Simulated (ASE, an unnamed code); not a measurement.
**Electronic structure of generalised stacking fault on (111) (glide set) of a Ge-Sn solid solution (48 atoms)**

Wanted: forces, charges and levels of generalised stacking fault on (111) (glide set) of a Ge-Sn solid solution (48 atoms).

Program: the unnamed code. Level of theory: Kohn-Sham DFT, PBE, PAW (set soft_2), plane waves. Values are calculated unless marked as measured.

## Step 1: The system as given

The cell holds 48 atoms: 34 Ge and 14 Sn. Cell: a = 8.334 Å, b = 7.218 Å, c = 20.806 Å, α = 90.0°, β = 80.4°, γ = 90.0°. It derives from Ge and Sn. Diamond-structure Ge (a = 5.8932 Å), cell with z along [111], 2 x 1 x 2 periods; the third cell vector is tilted by 0.833 of 1/2[1-10] and lengthened by 0.1 Å, so the cell holds one fault (glide set); displaced by a Gaussian of 0.01 Å; 14 of 48 Ge sites given to Sn at random (lattice constant by Vegard's rule between Ge and Sn).

Limits known from the start: The host structure and its lattice constant were typed by rule, without a check against the phase diagram.

## Step 2: Plane-wave single point

One self-consistent run at the given positions yields energy and forces.

The input, input.yaml:

```yaml
crystal:
  lattice:
    - [8.33424, 0.0, 0.0]
    - [0.0, 7.21767, 0.0]
    - [3.47263, 0.0, 20.51464]
  atoms:
    - { symbol: Ge, position: [0.74355, 0.50103, 0.02077] }
    - { symbol: Sn, position: [0.68837, 0.4986, 0.14553] }
    - { symbol: Sn, position: [0.67411, 0.83367, 0.1874] }
    - { symbol: Ge, position: [0.62074, 0.83482, 0.31122] }
    - { symbol: Sn, position: [0.24347, 0.50103, 0.01994] }
    - { symbol: Ge, position: [0.1909, 0.49779, 0.14474] }
    - { symbol: Ge, position: [0.17049, 0.83304, 0.18564] }
    - { symbol: Ge, position: [0.11958, 0.83305, 0.31065] }
    - { symbol: Ge, position: [0.49237, 0.99911, 0.02025] }
    - { symbol: Ge, position: [0.44011, 0.00075, 0.14518] }
    - { symbol: Sn, position: [0.42008, 0.33213, 0.1864] }
    - { symbol: Ge, position: [0.36953, 0.33385, 0.31087] }
    - { symbol: Sn, position: [0.35047, 0.6677, 0.35283] }
    - { symbol: Sn, position: [0.29963, 0.66689, 0.477] }
    - { symbol: Ge, position: [0.60279, 0.16778, 0.35196] }
    - { symbol: Ge, position: [0.55041, 0.16841, 0.47635] }
    - { symbol: Ge, position: [0.53323, 0.50112, 0.51825] }
    - { symbol: Ge, position: [0.4832, 0.49768, 0.6422] }
    - { symbol: Ge, position: [0.46295, 0.83282, 0.6847] }
    - { symbol: Ge, position: [0.41246, 0.83268, 0.80758] }
    - { symbol: Ge, position: [0.99142, 0.9994, 0.02117] }
    - { symbol: Sn, position: [0.94064, 0.998, 0.14516] }
    - { symbol: Ge, position: [0.92051, 0.33286, 0.18689] }
    - { symbol: Ge, position: [0.87003, 0.33302, 0.31095] }
    - { symbol: Ge, position: [0.85397, 0.66652, 0.35154] }
    - { symbol: Ge, position: [0.80102, 0.66918, 0.47727] }
    - { symbol: Sn, position: [0.10323, 0.16598, 0.35245] }
    - { symbol: Ge, position: [0.05133, 0.16681, 0.47619] }
    - { symbol: Ge, position: [0.03454, 0.50097, 0.51887] }
    - { symbol: Ge, position: [0.98284, 0.49984, 0.64216] }
    - { symbol: Ge, position: [0.96477, 0.83519, 0.68362] }
    - { symbol: Ge, position: [0.91113, 0.83298, 0.80869] }
    - { symbol: Ge, position: [0.28461, 0.00089, 0.51829] }
    - { symbol: Ge, position: [0.23442, 0.0002, 0.64123] }
    - { symbol: Ge, position: [0.21575, 0.33363, 0.6841] }
    - { symbol: Ge, position: [0.16266, 0.33514, 0.80907] }
    - { symbol: Ge, position: [0.14512, 0.6653, 0.85071] }
    - { symbol: Ge, position: [0.0919, 0.66656, 0.97492] }
    - { symbol: Sn, position: [0.39529, 0.16605, 0.8504] }
    - { symbol: Sn, position: [0.34457, 0.16723, 0.97492] }
    - { symbol: Sn, position: [0.78381, 0.99876, 0.51824] }
    - { symbol: Sn, position: [0.73415, 0.99976, 0.64201] }
    - { symbol: Sn, position: [0.71448, 0.3331, 0.68388] }
    - { symbol: Ge, position: [0.66286, 0.33313, 0.80772] }
    - { symbol: Sn, position: [0.64648, 0.66667, 0.84966] }
    - { symbol: Ge, position: [0.59132, 0.66691, 0.97539] }
    - { symbol: Ge, position: [0.89439, 0.16733, 0.85016] }
    - { symbol: Ge, position: [0.84582, 0.16854, 0.9739] }
kpoints:
  mp_grid: { grid: [2, 2, 1] }
hamiltonian:
  xc: pbe
scf:
  occupations: { method: gaussian, width: 0.025 }
output:
  forces: true
  stress: true
  populations: true
  dos:
    method: { smearing: { sigma: 0.08 } }
    de: 0.1
    projected: { site_lists: { Ge: [Ge], Sn: [Sn] } }
  eigenvalues: true
  write_density: true
  write_potential: true
  volumetric_format: npy
```

Launch:

```bash
$ dft run input.yaml --threads 8 --pin off --max-ram 15872MiB --backend cpu --events-out ev --progress --plain --runs-dir out
```

The log of the run:

```text
Engine: dft, aarch64-unknown-linux-gnu
Pseudopotentials: kind: paw
Pseudopotential: Ge, paw, valence charge 14, recommended cutoff 420 eV (normal), Ge.paw
Pseudopotential: Sn, paw, valence charge 14, recommended cutoff 420 eV (normal), Sn.paw
[... 5 lines on functional and potentials left out ...]
Crystal: 48 atoms, lattice volume = 1234.033 Å³
Basis set: ecut = 420 eV, 24135 PW (Γ), exchange–correlation on 120×100×288 points (8 copies of the dense FFT grid, shifted against one another)
Bands: 404, of which v1, the nominal top of the filled ones, is band 336 counted from 1 (335 counted from 0)
Symmetry: 1 space group operations
Space group: P1 (ITA 1), of the structure as read, at distance tolerance 1.1e-4 Å
k-points: 4
[... 5 lines on functional and potentials left out ...]
Initial density: superposition of atomic densities (neutral atoms: chi_scale 0, normalization atom), corrected by the library's trained network
Initial wavefunctions: pseudopotential atomic-orbital guess
Functional: x = pbe(κ = 0.804, μ = 0.219515), c = pbe(β = 0.066725)
SCF iter   1: F=—  HF=-230352.280602 eV  |F-HF|=—  |Δ(HF+E_count)|=         —  Δρ=2.60e-3  dr2=1.37e0  ethr=1.77e-3  ⟨swp⟩=6.0  Hψ=5858  notcnv=0  defer=74
preconditioner: auto → LDOS  [insulator: Δε(μ)=0.040 eV  Ē_g=21.550 eV  σ=0.025 eV  W_gap=0.74  n_scr=314 (ndim 8)  ℏωp=27.4 eV  f_vac=0.073  D(μ)=12.04/eV (n_scr^D=52)  ε∞_Penn≈2.6  β→1.0]
SCF iter   2: F=—  HF=-230352.306316 eV  |F-HF|=—  |Δ(HF+E_count)|=   2.57e-2  Δρ=2.27e-3  dr2=1.17e0  ethr=2.04e-4  ⟨swp⟩=2.5  Hψ=1920  notcnv=0  defer=234
SCF iter   3: F=—  HF=-230352.221658 eV  |F-HF|=—  |Δ(HF+E_count)|=   8.47e-2  Δρ=6.65e-4  dr2=2.47e-2  ethr=1.75e-4  ⟨swp⟩=2.5  Hψ=1630  notcnv=0  defer=234
SCF iter   4: F=—  HF=-230352.221198 eV  |F-HF|=—  |Δ(HF+E_count)|=   4.60e-4  Δρ=3.45e-4  dr2=5.23e-3  ethr=3.68e-6  ⟨swp⟩=2.0  Hψ=2732  notcnv=0  defer=234
SCF iter   5: F=—  HF=-230352.220135 eV  |F-HF|=—  |Δ(HF+E_count)|=   1.06e-3  Δρ=1.29e-4  dr2=1.86e-3  ethr=7.78e-7  ⟨swp⟩=2.0  Hψ=2702  notcnv=0  defer=234
SCF iter   6: F=—  HF=-230352.220047 eV  |F-HF|=—  |Δ(HF+E_count)|=   8.77e-5  Δρ=4.36e-5  dr2=1.09e-4  ethr=2.77e-7  ⟨swp⟩=2.0  Hψ=1621  notcnv=0  defer=234
SCF iter   7: F=—  HF=-230352.220045 eV  |F-HF|=—  |Δ(HF+E_count)|=   1.73e-6  Δρ=1.73e-5  dr2=2.09e-5  ethr=1.62e-8  ⟨swp⟩=2.0  Hψ=1712  notcnv=0  defer=234
SCF iter   8: F=—  HF=-230352.219650 eV  |F-HF|=—  |Δ(HF+E_count)|=   3.95e-4  Δρ=6.62e-6  dr2=2.05e-6  ethr=3.11e-9  ⟨swp⟩=2.0  Hψ=1954  notcnv=0  defer=234
SCF iter   9: F=—  HF=-230352.219650 eV  |F-HF|=—  |Δ(HF+E_count)|=   6.73e-8  Δρ=2.72e-6  dr2=2.46e-7  ethr=3.05e-10  ⟨swp⟩=2.0  Hψ=2111  notcnv=0  defer=234
SCF iter  10: F=-230352.219650 eV  HF=-230352.219650 eV  |F-HF|=4.62e-8  |Δ(HF+E_count)|=   1.86e-8  Δρ=1.23e-6  dr2=6.74e-8  ethr=1.49e-11  ⟨swp⟩=17.2  Hψ=13172  notcnv=0
SCF 1 converged in 10 iterations: F = -230352.219650 eV  dr2 = 6.74e-8
  greatest PAW one-centre occupation: 0.999 electrons in one spin orbital (limit 2), on the Ge atom at site 8 (counted from 0), in its partial waves of l = 2
SCF converged after 10 iterations
Free energy (F): -230352.219650 eV
Harris-Foulkes:  -230352.219650 eV  (|F-HF|=4.62e-8)
Internal energy: -230352.214683 eV  (E = F + TS)
E sigma→0 (E₀):  -230352.217166 eV
Entropy (-TS):   -0.004968 eV (-0.103 meV/atom)
Fermi energy:    8.372010 eV
--- Per-component energies (eV) ---
  E_band       = -6805.002947
  E_kinetic    = 6439.661775
  E_local      = -101196.849003  (includes V_loc(G=0)·N_el)
  E_nonlocal   = 13770.341102
  E_hartree    = 46677.978754
  E_xc         = -7926.810826
  E_vxc        = -3545.738978  (∫ρ·V_xc dr)
  E_paw        = -126595.809191  (= ΣΔE_a)
  E_vpaw       = -15628.378151  (= ΣTr[D̂ρ^β])
  E_aug_tail   = 0.010877  (compensation charges beyond the density's cutoff)
  E_ewald      = -61520.738171
  E_smearing   = -0.004968  (= −TS)
  E_closure    = 0.000000  (closes the sum)
  Σ components = -230352.219650   (vs F -230352.219650, Δ=0.00e0)
--- Forces (eV/Å), atoms counted from 1 ---
  atom   1  Ge     5.00088250    -3.11169667     1.10581493
  atom   2  Sn     1.35196255    -0.68209911    -1.21348946
  atom   3  Sn    -1.68044612     0.66526372     0.94937135
  atom   4  Ge     0.79963717     0.43993336     0.93257423
  atom   5  Sn     7.60343650    -4.63643746     4.27747331
  atom   6  Ge    -1.18810695     0.70170597     0.69993140
  atom   7  Ge     1.32244503    -0.72733189     0.49205018
  atom   8  Ge    -1.01504200    -0.56262087    -0.94852906
  atom   9  Ge     8.48101754    -6.55719297     5.03940831
  atom  10  Ge    -0.91744359    -0.88478921    -0.89548128
  atom  11  Sn    -1.28173031    -0.79283190     0.66004176
  atom  12  Ge     0.98578356    -0.57349351     0.36320368
  atom  13  Sn     0.26775548    -0.00732894    -1.83373142
  atom  14  Sn     0.11369505     0.04175350     1.74525383
[...]
atom  47  Ge     0.03410533     0.04206592    -0.05627074
  atom  48  Ge    -4.80995991     3.18452065    -2.34547599
  max |Σ_I F_I| component: 2.89e-5 eV/Å
--- Stress (GPa, compression-positive) ---
        9.049622      -3.120383       3.135465
       -3.120383       6.682057      -2.468109
        3.135465      -2.468109       6.807343
  P = ⅓ Tr σ = 7.5130 GPa (75.130 kbar)
--- Band table (eV) ---
  k-point 0: bands = ["-16.8744", "-16.8427", "-16.8083", "-16.7650", [... 388 levels ...], "12.6582", "12.9118", "12.9760", "13.0539", "13.0661", "13.1230", "13.1589", "13.2002", "13.2356", "13.3079", "13.5012", "13.5345"]
[...]
--- Löwdin populations: 48 sites ---
  site symbol       q [e]
     0     Ge     14.0480
     1     Sn     13.8271
     2     Sn     13.8145
[...]
47     Ge     13.9741
  spilling = 0.001748 (of n_electrons = 672.000000)
```

It took 46 s on 8 threads of Arm Neoverse V2, shared host; peak memory 8.2 GiB; 6 min of CPU time.

Read from the output:

```yaml
free_energy: -230352.2197 eV
free_energy_per_atom: -4799.0046 eV/atom
scf_cycles: 10
pressure: 7.513 GPa
r_m_s_force_component: 2.175 eV/Å
longest_force: 11.85 eV/Å
fermi_energy: 8.372 eV
levels_partly_filled_by_over_2_per_cent: 2
spilling_of_the_projection: 0.001748
```

Neighbours are counted within 2.93 Å (Ge-Ge), 3.03 Å (Ge-Sn), 2.84 Å (Sn-Sn).

Length of the force by element and coordination:

| element | coordination | atoms | mean length of the force (eV/Å) | spread | least | most |
| --- | --- | --- | --- | --- | --- | --- |
| Ge | all | 34 | 2.29 | 2.87 | 0.0735 | 11.8 |
| Ge | 3 | 6 | 7.90 | 2.71 | 5.81 | 11.8 |
| Ge | 4 | 28 | 1.09 | 0.511 | 0.0735 | 1.65 |
| Sn | all | 14 | 2.75 | 2.88 | 0.125 | 9.88 |
| Sn | 3 | 2 | 9.66 | 0.222 | 9.44 | 9.88 |
| Sn | 4 | 12 | 1.60 | 0.618 | 0.125 | 2.19 |

Löwdin charges by element and coordination (they lack the spilled electrons, 0.024 e an atom on average):

| element | coordination | atoms | mean charge (e) | spread | least | most |
| --- | --- | --- | --- | --- | --- | --- |
| Ge | all | 34 | -0.065 | 0.0606 | -0.207 | 0.034 |
| Ge | 3 | 6 | -0.0653 | 0.0441 | -0.099 | 0.0259 |
| Ge | 4 | 28 | -0.0649 | 0.0636 | -0.207 | 0.034 |
| Sn | all | 14 | 0.242 | 0.0506 | 0.162 | 0.329 |
| Sn | 3 | 2 | 0.213 | 0.0419 | 0.171 | 0.255 |
| Sn | 4 | 12 | 0.246 | 0.0503 | 0.162 | 0.329 |

Density of states as counts of states in windows of 1 eV (from the Fermi level), total and the larger projections:

| from (eV) | to (eV) | total | Ge p | Sn p | Ge s | Sn s |
| --- | --- | --- | --- | --- | --- | --- |
| -18 | -13 | 0.0 | 0.0 | 0.0 | 0.0 | 0.0 |
| -13 | -12 | 0.5 | 0.0 | 0.0 | 0.3 | 0.2 |
| -12 | -11 | 9.3 | 1.1 | 0.7 | 5.3 | 2.0 |
| -11 | -10 | 17.9 | 2.9 | 1.6 | 10.1 | 3.2 |
| -10 | -9 | 16.8 | 3.2 | 1.6 | 8.9 | 2.9 |
| -9 | -8 | 6.3 | 1.5 | 0.7 | 3.0 | 1.1 |
| -8 | -7 | 16.5 | 4.7 | 2.4 | 7.1 | 2.1 |
| -7 | -6 | 12.6 | 4.0 | 1.8 | 4.5 | 2.1 |
| -6 | -5 | 7.0 | 2.5 | 1.0 | 2.2 | 1.2 |
| -5 | -4 | 7.9 | 3.3 | 1.6 | 1.9 | 1.0 |
| -4 | -3 | 28.7 | 18.7 | 7.5 | 1.5 | 0.7 |
| -3 | -2 | 31.4 | 22.6 | 7.6 | 0.7 | 0.3 |
| -2 | -1 | 27.5 | 19.8 | 6.7 | 0.5 | 0.2 |
| -1 | 0 | 9.6 | 6.5 | 2.1 | 0.7 | 0.2 |
| 0 | 1 | 10.3 | 4.7 | 1.8 | 2.7 | 0.6 |
| 1 | 2 | 26.3 | 13.0 | 4.7 | 5.2 | 1.8 |
| 2 | 3 | 28.8 | 14.6 | 5.1 | 4.1 | 2.3 |
| 3 | 4 | 29.1 | 16.6 | 6.0 | 1.7 | 1.1 |

The curve was stored every 0.10 eV, coarse against its broadening of 0.08 eV, so these counts are rough.

Between -26 and -18 eV lie 480 more states.

The levels nearest the highest filled one (over half full), pooled over k-points and spins:

| level less the highest filled one (eV) | occupation |
| --- | --- |
| -0.267 | 2 |
| -0.134 | 2 |
| -0.0742 | 2 |
| -0.0431 | 2.00 |
| -0.038 | 2.00 |
| 0 | 1.61 |
| 0.0301 | 0.397 |
| 0.0912 | 0 |
| 0.137 | 0 |
| 0.303 | 0 |
| 0.368 | 0 |
| 0.456 | 0 |

Electrostatic potential energy in the ca plane at fractional y = 0.000, with atoms of Ge and Sn within 0.2 Å of it. With pseudopotentials it is smooth inside the atoms' cores, unlike the true potential.

Ten even steps from '0' (-27 eV) to '9' (12 eV), each cell a mean:
```
00026649995689999999999999998899999999888999
21147748996589999999999999987678999999888999
76678855774689999999999999864555788777889999
88999986545799999999999999856996577545578999
99999998878899999999999999857999465589658999
99999999988889999999999999865898465699947999
99999999988789999999999999986554576589846999
99999999988889999888899999998767888645557999
55789998888889999888889999988899999876678999
00268986678999999988889999888999999998889999
00037851025899999999999999988999999999988999
00027730002799999999999999999999999999888999
21148840001699999999999999998788999999988999
66678862013799999999999999974335899888899999
88899987557899999999999999861001688533689999
89999999888999999999999999961000486200168999
99999999999999999999999999973000486100038999
99999999998899999888899999987434687300038999
88999999988899999887889999998878898742368999
55789988888899999887788999989999999987789999
10268865567899999888888999888999999999999999
00037746755899999999889999988999999999988999
```
Columns run along c (16.0 Å, from fractional 0.00 to 0.77 of the cell; values clipped at the 3rd and 97th percentile), rows up along a (8.3 Å). Atoms in or near the plane, at fractional coordinates: Ge at (0.02, 0.49), Ge at (0.15, 0.44), Ge at (0.02, 0.99), Sn at (0.15, 0.94), Ge at (0.52, 0.28), Ge at (0.64, 0.23), Sn at (0.52, 0.78), Sn at (0.64, 0.73).

Valence density in the ca plane at fractional y = 0.000, with atoms of Ge and Sn within 0.2 Å of it. It is the smooth field of the valence electrons, not physical close to the nuclei.

Values in e/Å³, 12 rows by 16 columns, each cell a mean:
```
 0  0  0  0  0  0  0  0  0  0  0  0  0  0  0  0
 0  0  0  0  0  2  2  0  1  0  0  0  0  0  0  0
 0  0  0  0  0  4  7  1  6  1  0  0  0  0  0  0
 0  0  0  0  0  1  2  1  7  2  0  0  0  0  0  0
 0  0  0  0  0  0  0  0  1  0  0  0  0  0  0  0
 0  0  0  0  0  0  0  0  0  0  0  0  0  0  0  1
 0  0  0  0  0  0  0  0  0  0  0  0  0  0  0  0
 0  0  0  0  0  1  1  0  0  0  0  0  0  0  0  0
 0  0  0  0  0  7 14  1 10  1  0  0  0  0  0  0
 0  0  0  0  0  1  1  0 12  2  0  0  0  0  0  0
 0  0  0  0  0  0  0  0  0  0  0  0  0  0  0  0
 0  0  0  0  0  0  0  0  0  0  0  0  0  0  0  0
```
Columns run along c (16.0 Å, from fractional 0.23 to 1.00 of the cell), rows up along a (8.3 Å). Atoms in or near the plane, at fractional coordinates: Ge at (0.52, 0.28), Ge at (0.64, 0.23), Sn at (0.52, 0.78), Sn at (0.64, 0.73).

Forces differ by site in this geometry: Ge atoms with 3 neighbours bear 7.9 eV/Å on average, against 1.1 eV/Å for those with 4. Mean Löwdin charges: Ge -0.07, Sn +0.24 e. Charges this small depend on the projection, at times even in sign. Within 0.4 eV of the Fermi level the largest share is Ge p (54 % of the projected weight).

(Continued in part 2 of 2.)

[Long decimals in the printed logs are rounded to 6 places.]

[Logs are printed without paths, hosts, clocks, repeated set-up lines and the standing remarks that a program may print on its own settings, such as how far it seeks lower states.]

[Hosts, paths, dates, database ids (printed as entryN), source tags and the programs' standing remarks are cut or masked in the printed files.]
